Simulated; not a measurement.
**The Bi2Te3 quintuple layer monolayer between two gates**

Aim: charge, voltage and capacitance of the Bi2Te3 quintuple layer monolayer in a field-effect set-up.

Main program and level: unnamed code; plane-wave DFT, PBE-D3(BJ), built-in PAW, in the first sound run; inputs show where later runs differ.

### Step 1. Set-up

The cell holds 5 atoms: 3 Te and 2 Bi. Its edges and angles: a = 4.440 Å, b = 4.440 Å, c = 45.400 Å, α = 90.0°, β = 90.0°, γ = 120.0°. Vacuum lies along c.

Structure file:

```cif
data_structure
_symmetry_space_group_name_H-M 'P 1'
_symmetry_Int_Tables_number 1
_cell_length_a 4.4400
_cell_length_b 4.4400
_cell_length_c 45.4000
_cell_angle_alpha 90.000
_cell_angle_beta 90.000
_cell_angle_gamma 120.000
_cell_volume 775.09
loop_
_atom_site_label
_atom_site_type_symbol
_atom_site_fract_x
_atom_site_fract_y
_atom_site_fract_z
_atom_site_occupancy
Te1 Te 0.33333 0.66667 0.42070 1
Bi2 Bi 0.66667 0.33333 0.45705 1
Te3 Te 0.00000 0.00000 0.50000 1
Bi4 Bi 0.33333 0.66667 0.54295 1
Te5 Te 0.66667 0.33333 0.57930 1
```

### Step 2. Relaxing the slab

The starting cell is a guess, so the in-plane lattice and the atoms are relaxed first, with the slab cut off from its images along the normal.

Contents of input.yaml:

```yaml
crystal:
  lattice:
    - [4.44, 0.0, 0.0]
    - [-2.22, 3.8451527928, 0.0]
    - [0.0, 0.0, 45.4000000022]
  atoms:
    - { symbol: Te, position: [0.3333333333, 0.6666666667, 0.4207048458] }
    - { symbol: Bi, position: [0.6666666667, 0.3333333333, 0.4570484581] }
    - { symbol: Te, position: [0.0, 0.0, 0.5] }
    - { symbol: Bi, position: [0.3333333333, 0.6666666667, 0.5429515419] }
    - { symbol: Te, position: [0.6666666667, 0.3333333333, 0.5792951542] }
  periodic: [true, true, false]
kpoints:
  mp_grid: { grid: [12, 12, 1] }
hamiltonian:
  xc: pbe
  dispersion: d3bj
scf:
  occupations: { method: fermi_dirac, width: 0.05 }
  convergence: { dr2_threshold: 1.0e-09 }
relax:
  f_tol: 0.004
  max_steps: 90
  cell: {}
output:
  write_potential: true
  write_density: true
  volumetric_format: npy
```

Launch:

```bash
$ dft run input.yaml --threads 4 --pin off --max-ram 16384MiB --backend cpu --events-out ev --progress --plain --runs-dir out
```

Numbers of over 12 decimals in the logs are rounded to 6 here.

Log:

```text
Warning: relax.cell: scf.convergence.dr2_threshold = 1e-9 eV is looser than the 1.69010275792e-10 eV advised for a relaxation that steers and ends on the stress (1e-10 eV for each atom of the cell: 5, times the square of relax.cell.stress_2d_tol = 0.05 N/m over 17.2 Å (the atoms' height at the walk's start and 5 Å past either face), 2.907e-2 GPa, over a crystal's default 0.05). What an SCF threshold leaves in a stress goes as its square root, and in the free energy as the threshold itself, and one threshold admits the most on a small cell: [figures from the program's tests cut] Set scf.convergence.dr2_threshold to 1.69010275792e-10 eV or tighter. [rest of the remark cut]
Engine: dft, x86_64-unknown-linux-gnu
Pseudopotentials: kind: paw
Pseudopotential: Te, paw, valence charge 16, recommended cutoff 420 eV (normal), Te.paw
Pseudopotential: Bi, paw, valence charge 15, recommended cutoff 420 eV (normal), Bi.paw
Functional definition: PBE
  parameter kappa = 0.804
  parameter beta = 0.066725
  exchange = pbe_x(kappa = kappa, mu = beta*pi^2/3)
  correlation = pbe_c(beta = beta)
Crystal: 5 atoms, lattice volume = 775.091 Å³
Basis set: ecut = 420 eV, 15253 PW (Γ), exchange–correlation on 60×60×640 points (8 copies of the dense FFT grid, shifted against one another)
Bands: 47, of which v1, the nominal top of the filled ones, is band 39 counted from 1 (38 counted from 0)
Symmetry: 12 space group operations
Space group: P-3m1 (ITA 164), of the structure as read, at distance tolerance 9.2e-5 Å
k-points: 19 of 144
Non-local potential: Te, projectors of the file, l = 0: 2, l = 1: 2, l = 2: 2, l = 3: 2
Non-local potential: Bi, projectors of the file, l = 0: 2, l = 1: 2, l = 2: 2, l = 3: 2
PAW form: soft (Blöchl's): semilocal exchange-correlation on the pseudo side does not see the compensation charge
PAW one-centre angular grid: Te, 590 points (default); XC on 64 Gauss nodes
PAW one-centre angular grid: Bi, 590 points (default); XC on 64 Gauss nodes
Initial density: superposition of atomic densities (neutral atoms: chi_scale 0, normalization atom), corrected by the library's trained network
Initial wavefunctions: pseudopotential atomic-orbital guess
Functional: x = pbe(κ = 0.804, μ = 0.219515), c = pbe(β = 0.066725)
SCF iter   1: F=—  HF=-45735.836087 eV  |F-HF|=—  |Δ(HF+E_count)|=         —  Δρ=8.07e-4  dr2=6.33e-2  ethr=1.77e-3  ⟨swp⟩=20.0  Hψ=6012  notcnv=0  defer=3
preconditioner: auto → Resta (q_TF=auto, 1.861 Å⁻¹)  ε∞=1.7  [insulator: Δε(μ)=0.772 eV  Ē_g=8.364 eV  σ=0.050 eV  W_gap=1.00  n_scr=104 (ndim 8)  ℏωp=7.1 eV  f_vac=0.755  D(μ)=0.00/eV (n_scr^D=0)  ε∞_Penn≈1.7  vacuum switching on, ρ_ref=5.1e-3 e/Å³]
SCF iter   2: F=—  HF=-45735.855084 eV  |F-HF|=—  |Δ(HF+E_count)|=   1.90e-2  Δρ=1.51e-3  dr2=2.18e-1  ethr=8.11e-5  ⟨swp⟩=5.2  Hψ=2343  notcnv=0  defer=24
SCF iter   3: F=—  HF=-45735.832238 eV  |F-HF|=—  |Δ(HF+E_count)|=   2.28e-2  Δρ=2.09e-4  dr2=4.49e-4  ethr=8.11e-5  ⟨swp⟩=3.6  Hψ=1271  notcnv=0  defer=24
SCF iter   4: F=—  HF=-45735.833057 eV  |F-HF|=—  |Δ(HF+E_count)|=   8.19e-4  Δρ=1.02e-4  dr2=9.46e-5  ethr=5.76e-7  ⟨swp⟩=3.7  Hψ=1985  notcnv=0  defer=24
SCF iter   5: F=—  HF=-45735.833204 eV  |F-HF|=—  |Δ(HF+E_count)|=   1.47e-4  Δρ=4.18e-5  dr2=1.12e-5  ethr=1.21e-7  ⟨swp⟩=2.8  Hψ=1544  notcnv=0  defer=24
SCF iter   6: F=—  HF=-45735.833247 eV  |F-HF|=—  |Δ(HF+E_count)|=   4.31e-5  Δρ=8.56e-6  dr2=1.16e-6  ethr=1.44e-8  ⟨swp⟩=3.0  Hψ=1730  notcnv=0  defer=24
SCF iter   7: F=—  HF=-45735.833395 eV  |F-HF|=—  |Δ(HF+E_count)|=   1.48e-4  Δρ=2.51e-6  dr2=7.33e-8  ethr=1.48e-9  ⟨swp⟩=3.4  Hψ=1995  notcnv=0  defer=24
SCF iter   8: F=—  HF=-45735.833395 eV  |F-HF|=—  |Δ(HF+E_count)|=   1.36e-7  Δρ=7.85e-7  dr2=6.23e-9  ethr=9.40e-11  ⟨swp⟩=2.9  Hψ=1767  notcnv=0  defer=24
SCF iter   9: F=-45735.833395 eV  HF=-45735.833395 eV  |F-HF|=1.78e-9  |Δ(HF+E_count)|=   1.50e-8  Δρ=2.03e-7  dr2=4.07e-10  ethr=1.28e-12  ⟨swp⟩=13.0  Hψ=7330  notcnv=0
SCF 1 converged in 9 iterations: F = -45735.833395 eV  dr2 = 4.07e-10
  greatest PAW one-centre occupation: 0.998 electrons in one spin orbital (limit 2), on the Te atom at site 4 (counted from 0), in its partial waves of l = 2
relax step   1: F+E_penalty+E_count = -45735.83339470 eV  Δ(F+E_penalty+E_count) = +0.000e0 eV  max|allowed force component| = 2.955e-1 eV/Å  Δτ_max = 0.0000 Å  P = -0.192 N/m  Ω = 775.091 Å³  fix = [c, alpha, beta]  reactions: c +0.000 N/m  (9 SCF iters, accepted)
Crystal: 5 atoms, lattice volume = 762.653 Å³
Basis set: ecut = 420 eV, 15037 PW (Γ), exchange–correlation on 60×60×640 points (8 copies of the dense FFT grid, shifted against one another)
Initial density: handed on by an earlier stage of this run
Initial wavefunctions: those handed on with the density
iter 1 solved again at ethr=3.57e-5 eV; its pass at ethr=3.10e-3 eV (dr2=2.79e-2 eV) is discarded
SCF iter   1: F=—  HF=-45735.871271 eV  |F-HF|=—  |Δ(HF+E_count)|=         —  Δρ=2.23e-3  dr2=2.79e-2  ethr=3.57e-5  ⟨swp⟩=3.5  Hψ=6273  notcnv=0  defer=1
preconditioner: auto → Resta (q_TF=auto, 1.866 Å⁻¹)  ε∞=1.8  [insulator: Δε(μ)=1.019 eV  Ē_g=8.215 eV  σ=0.050 eV  W_gap=1.00  n_scr=104 (ndim 8)  ℏωp=7.1 eV  f_vac=0.746  D(μ)=0.00/eV (n_scr^D=0)  ε∞_Penn≈1.8  vacuum switching on, ρ_ref=4.9e-3 e/Å³]
SCF iter   2: F=—  HF=-45735.869981 eV  |F-HF|=—  |Δ(HF+E_count)|=   1.29e-3  Δρ=1.21e-3  dr2=1.35e-2  ethr=3.57e-5  ⟨swp⟩=2.8  Hψ=1473  notcnv=0
SCF iter   3: F=—  HF=-45735.874148 eV  |F-HF|=—  |Δ(HF+E_count)|=   4.17e-3  Δρ=7.29e-4  dr2=4.26e-2  ethr=1.73e-5  ⟨swp⟩=3.5  Hψ=1670  notcnv=0  defer=1  recentre
SCF iter   4: F=—  HF=-45735.870271 eV  |F-HF|=—  |Δ(HF+E_count)|=   3.88e-3  Δρ=2.25e-4  dr2=4.91e-4  ethr=1.73e-5  ⟨swp⟩=2.4  Hψ=1218  notcnv=0
SCF iter   5: F=—  HF=-45735.870374 eV  |F-HF|=—  |Δ(HF+E_count)|=   1.02e-4  Δρ=7.51e-5  dr2=3.51e-5  ethr=6.30e-7  ⟨swp⟩=2.8  Hψ=1574  notcnv=0
SCF iter   6: F=—  HF=-45735.870408 eV  |F-HF|=—  |Δ(HF+E_count)|=   3.50e-5  Δρ=1.56e-5  dr2=1.63e-6  ethr=4.50e-8  ⟨swp⟩=2.8  Hψ=1756  notcnv=0
SCF iter   7: F=—  HF=-45735.870563 eV  |F-HF|=—  |Δ(HF+E_count)|=   1.55e-4  Δρ=5.75e-6  dr2=1.38e-7  ethr=2.09e-9  ⟨swp⟩=3.6  Hψ=2017  notcnv=0
SCF iter   8: F=—  HF=-45735.870563 eV  |F-HF|=—  |Δ(HF+E_count)|=   2.07e-7  Δρ=8.63e-7  dr2=5.71e-9  ethr=1.77e-10  ⟨swp⟩=2.7  Hψ=1640  notcnv=0
SCF iter   9: F=-45735.870563 eV  HF=-45735.870563 eV  |F-HF|=8.15e-10  |Δ(HF+E_count)|=   8.07e-9  Δρ=1.91e-7  dr2=2.31e-10  ethr=1.28e-12  ⟨swp⟩=12.8  Hψ=6965  notcnv=0
SCF 2 converged in 9 iterations: F = -45735.870563 eV  dr2 = 2.31e-10
[...]
SCF iter   4: F=—  HF=-45735.886201 eV  |F-HF|=—  |Δ(HF+E_count)|=   1.94e-5  Δρ=5.81e-5  dr2=3.52e-5  ethr=5.16e-7  ⟨swp⟩=2.0  Hψ=1065  notcnv=0
SCF iter   5: F=—  HF=-45735.886245 eV  |F-HF|=—  |Δ(HF+E_count)|=   4.37e-5  Δρ=1.24e-5  dr2=1.11e-6  ethr=4.51e-8  ⟨swp⟩=2.3  Hψ=1271  notcnv=0
SCF iter   6: F=—  HF=-45735.886396 eV  |F-HF|=—  |Δ(HF+E_count)|=   1.51e-4  Δρ=2.35e-6  dr2=3.19e-8  ethr=1.43e-9  ⟨swp⟩=3.2  Hψ=1756  notcnv=0
SCF iter   7: F=—  HF=-45735.886396 eV  |F-HF|=—  |Δ(HF+E_count)|=   3.60e-8  Δρ=6.36e-7  dr2=3.49e-9  ethr=4.09e-11  ⟨swp⟩=3.3  Hψ=1931  notcnv=0
SCF iter   8: F=-45735.886396 eV  HF=-45735.886396 eV  |F-HF|=2.69e-10  |Δ(HF+E_count)|=   4.10e-9  Δρ=1.75e-7  dr2=2.61e-10  ethr=1.28e-12  ⟨swp⟩=11.8  Hψ=6742  notcnv=0
SCF 3 converged in 8 iterations: F = -45735.886396 eV  dr2 = 2.61e-10
relax step   3: F+E_penalty+E_count = -45735.88639584 eV  Δ(F+E_penalty+E_count) = -1.583e-2 eV  max|allowed force component| = 4.438e-2 eV/Å  Δτ_max = 0.0275 Å  P = -0.583 N/m  Ω = 755.479 Å³  energy of the carried Pulay correction = +7.677e-4 eV  fix = [c, alpha, beta]  reactions: c -0.000 N/m  (8 SCF iters, accepted)
[...]
relax step   4: F+E_penalty+E_count = -45735.89040007 eV  Δ(F+E_penalty+E_count) = -4.004e-3 eV  max|allowed force component| = 1.289e-2 eV/Å  Δτ_max = 0.0111 Å  P = -0.019 N/m  Ω = 746.436 Å³  energy of the carried Pulay correction = +1.128e-3 eV  fix = [c, alpha, beta]  reactions: c -0.000 N/m  (8 SCF iters, accepted)
[...]
relax step   5: F+E_penalty+E_count = -45735.89053849 eV  Δ(F+E_penalty+E_count) = -1.384e-4 eV  max|allowed force component| = 2.003e-3 eV/Å  Δτ_max = 0.0064 Å  P = +0.003 N/m  Ω = 745.225 Å³  energy of the carried Pulay correction = +1.177e-3 eV  fix = [c, alpha, beta]  reactions: c +0.000 N/m  (7 SCF iters, accepted)
Initial wavefunctions: pseudopotential atomic-orbital guess (no wavefunctions were taken with the density)
iter 1 solved again at ethr=2.38e-6 eV; its pass at ethr=3.10e-3 eV (dr2=1.86e-3 eV) is discarded
SCF iter   1: F=—  HF=-45735.889189 eV  |F-HF|=—  |Δ(HF+E_count)|=         —  Δρ=2.19e-5  dr2=6.44e-7  ethr=2.38e-6  ⟨swp⟩=5.0  Hψ=8623  notcnv=0
eigensolver tolerance schedule: the retry pair's looser diagonalisation over-reported the residual by 2881.95 of it (diagonalisation noise at an unbounded share of the residual, at the tolerance the schedule requests for it); recorded, not acted on — ethr = c·dr2/N_el stays at c = 1.0e-1
preconditioner: auto → Resta (q_TF=auto, 1.873 Å⁻¹)  ε∞=1.7  [insulator: Δε(μ)=1.069 eV  Ē_g=8.315 eV  σ=0.050 eV  W_gap=1.00  n_scr=104 (ndim 8)  ℏωp=7.2 eV  f_vac=0.747  D(μ)=0.00/eV (n_scr^D=0)  ε∞_Penn≈1.7  vacuum switching on, ρ_ref=5.0e-3 e/Å³]
SCF iter   2: F=—  HF=-45735.889374 eV  |F-HF|=—  |Δ(HF+E_count)|=   1.85e-4  Δρ=1.01e-5  dr2=1.31e-7  ethr=8.26e-10  ⟨swp⟩=5.5  Hψ=3045  notcnv=0
SCF iter   3: F=—  HF=-45735.889375 eV  |F-HF|=—  |Δ(HF+E_count)|=   2.27e-7  Δρ=2.25e-6  dr2=2.18e-8  ethr=1.69e-10  ⟨swp⟩=3.4  Hψ=1836  notcnv=0
SCF iter   4: F=—  HF=-45735.889375 eV  |F-HF|=—  |Δ(HF+E_count)|=   6.96e-9  Δρ=6.96e-7  dr2=1.03e-8  ethr=2.80e-11  ⟨swp⟩=3.7  Hψ=1786  notcnv=0
SCF iter   5: F=—  HF=-45735.889375 eV  |F-HF|=—  |Δ(HF+E_count)|=   1.22e-9  Δρ=4.70e-7  dr2=1.51e-8  ethr=1.32e-11  ⟨swp⟩=2.4  Hψ=1117  notcnv=0
SCF iter   6: F=—  HF=-45735.889375 eV  |F-HF|=—  |Δ(HF+E_count)|=   1.03e-9  Δρ=2.12e-7  dr2=2.17e-9  ethr=1.32e-11  ⟨swp⟩=1.5  Hψ=961  notcnv=0
SCF iter   7: F=-45735.889375 eV  HF=-45735.889375 eV  |F-HF|=2.11e-10  |Δ(HF+E_count)|=  3.20e-10  Δρ=5.49e-8  dr2=6.49e-11  ethr=1.28e-12  ⟨swp⟩=16.6  Hψ=6878  notcnv=0
SCF 6 converged in 7 iterations: F = -45735.889375 eV  dr2 = 6.49e-11
  greatest PAW one-centre occupation: 0.998 electrons in one spin orbital (limit 2), on the Te atom at site 2 (counted from 0), in its partial waves of l = 2
relax step   6: F+E_penalty+E_count = -45735.88937457 eV  Δ(F+E_penalty+E_count) = +1.164e-3 eV  max|allowed force component| = 2.100e-3 eV/Å  Δτ_max = 0.0000 Å  P = +0.002 N/m  Ω = 745.225 Å³  fix = [c, alpha, beta]  reactions: c +0.000 N/m  stress off target by 2.39e-3 N/m on what of the cell is left free  SCF on the basis re-selected at this cell (its energy is not comparable with the rows above)  (7 SCF iters)
basis re-selected at this cell: Δ(F+E_penalty+E_count) = +1.164e-3 eV, ΔP = -0.001 N/m vs the last step (what re-selecting the basis moved, of the pressure what is left beyond the Pulay correction that the steps carried, after the strain that the cell walked since its last selection, with what the two solves' SCF thresholds leave and, on support functions, any second-order correction that the steps lacked; it is no m [...]
WARN: The output density's exchange-correlation potential varies sharply where the density is thin. Do not read a vacuum level from v_tot or v_xc, or from such a field of the output density. On a cell that repeats whose density bears no net charge and no dipole along the vacuum's axis use v_es (v_loc + v_h of the components); under efield.dipole_correction with no amplitude use v_es + v_field, which holds any externa [...]
SCF converged after 7 iterations
Free energy (F): -45735.889375 eV
Harris-Foulkes:  -45735.889375 eV  (|F-HF|=2.11e-10)
Internal energy: -45735.889372 eV  (E = F + TS)
E sigma→0 (E₀):  -45735.889373 eV
Entropy (-TS):   -0.000002 eV (-0.000 meV/atom)
Fermi energy:    -4.774380 eV
--- Per-component energies (eV) ---
  E_band       = -2087.039285
  E_kinetic    = 1143.718368
  E_local      = -280161.992555  (includes V_loc(G=0)·N_el)
  E_nonlocal   = 192.042732
  E_hartree    = 139526.100972
  E_xc         = -675.987639
  E_vxc        = -601.127194  (∫ρ·V_xc dr)
  E_paw        = -35312.705442  (= ΣΔE_a)
  E_vpaw       = -1711.883058  (= ΣTr[D̂ρ^β])
  E_aug_tail   = -0.001417  (compensation charges beyond the density's cutoff)
  E_ewald      = 129554.717730
  E_disp       = -1.782122  (pairwise vdW)
  E_smearing   = -0.000002  (= −TS)
  E_closure    = -0.000000  (closes the sum)
  Σ components = -45735.889375   (vs F -45735.889375, Δ=0.00e0)
--- Forces (eV/Å), atoms counted from 1 ---
  atom   1  Te    -0.00000000    -0.00000000    -0.00209957
  atom   2  Bi     0.00000000     0.00000000     0.00094045
  atom   3  Te     0.00000000     0.00000000     0.00000000
  atom   4  Bi    -0.00000000    -0.00000000    -0.00094045
  atom   5  Te     0.00000000     0.00000000     0.00209957
  max |Σ_I F_I| component: 9.25e-18 eV/Å
--- 2D stress c σ (N/m, compression-positive) ---
        0.002386       0.000000       0.000000
        0.000000       0.002386       0.000000
        0.000000       0.000000       0.000000
  P = ½ c Tr σ = 0.0024 N/m
--- Band table (eV; the first three rows and the last of 19) ---
  k-point 0: bands = [... 35 lower, -6.1967, -5.8194, -5.6664, -5.6664, -4.3237, -3.7679, -3.7679, -2.9409, ... 4 higher]
  k-point 1: bands = [... 35 lower, -6.2495, -5.7494, -5.6281, -5.3976, -4.0998, -3.6738, -3.6568, -2.9672, ... 4 higher]
  k-point 2: bands = [... 35 lower, -6.5450, -5.7521, -5.6236, -5.4184, -3.8809, -3.4194, -3.3370, -2.5749, ... 4 higher]
  k-point 18: bands = [... 35 lower, -7.6760, -6.5466, -5.8307, -5.8307, -3.4650, -2.7946, -2.7946, -1.5100, ... 4 higher]
  the weakly bound empty levels are not read free of the cell's end (no_gap_told)
--- Relaxed structure (5 steps of the walk, 5 accepted, 1 SCFs on fresh bases) ---
  F+E_penalty+E_count = -45735.88937457 eV   max|allowed force component| = 2.100e-3 eV/Å   (the final SCF, on the basis selected at the relaxed cell)
  cell:  # Å, volume = 745.2253 Å³
    - [4.353620, 0.0, 0]
    - [-2.176810, 3.770346, 0]
    - [0, 0, 45.4000000022]
  atoms:
    - { symbol: Te, position: [0.333333, 0.666667, 0.416646] }
    - { symbol: Bi, position: [0.666667, 0.333333, 0.454921] }
    - { symbol: Te, position: [0, 0, 0.500000] }
    - { symbol: Bi, position: [0.333333, 0.666667, 0.545079] }
    - { symbol: Te, position: [0.666667, 0.333333, 0.583354] }
```

It took 43 s on 4 threads of Intel Xeon Platinum 8488C (Sapphire Rapids), shared host; peak memory 1.6 GiB.

The steps of the relaxation:

```tsv
step	energy less that of the first step (eV)	largest force component (eV/Å)	volume (Å³)
1	0.0000	0.2955	775.09
2	-0.0372	0.2159	762.65
3	-0.0530	0.0444	755.48
4	-0.0570	0.0129	746.44
5	-0.0571	0.0020	745.23
6*	-0.0560	0.0021	745.23
```

Relaxation steps marked * repeat the geometry before them on a plane-wave basis chosen anew for their cell, so energy and pressure can jump there.

The run keeps the 12 symmetry operations that it works with, so distortions that break them were not tested.

```tsv
cell as run	before	after	change
a (Å)	4.440	4.354	-1.9 %
b (Å)	4.440	4.354	-1.9 %
```

The atoms that moved most (Å, along periodic axes as changes of fractional coordinates times the final cell, across vacuum about the mean position):

```tsv
atom	dx	dy	dz	length
Te1	0.000	0.000	-0.184	0.184
Te5	0.000	0.000	0.184	0.184
Bi2	0.000	0.000	-0.097	0.097
Bi4	0.000	0.000	0.097	0.097
```

Final coordinates:

```xyz
5
Lattice="4.3536 0.0000 0.0000 -2.1768 3.7703 0.0000 0.0000 0.0000 45.4000" Properties=species:S:1:pos:R:3
Te    0.0000    2.5136   18.9157
Bi    2.1768    1.2568   20.6534
Te    0.0000    0.0000   22.7000
Bi    0.0000    2.5136   24.7466
Te    2.1768    1.2568   26.4843
```

The lattice constant a goes from 4.440 to 4.354 Å.

(Continued in part 2 of 3.)

[Logs are printed without paths, hosts, clocks, repeated set-up lines and the standing remarks that a program may print on its own settings, such as how far it seeks lower states.]

[Hosts, paths, dates, database ids (printed as entryN), source tags and the programs' standing remarks are cut or masked in the printed files.]

[Maps of the electrostatic potential energy from the program leave out the sawtooth potential of an applied field or a dipole correction, so their vacuum need not be flat; planar profiles and work functions include it.]
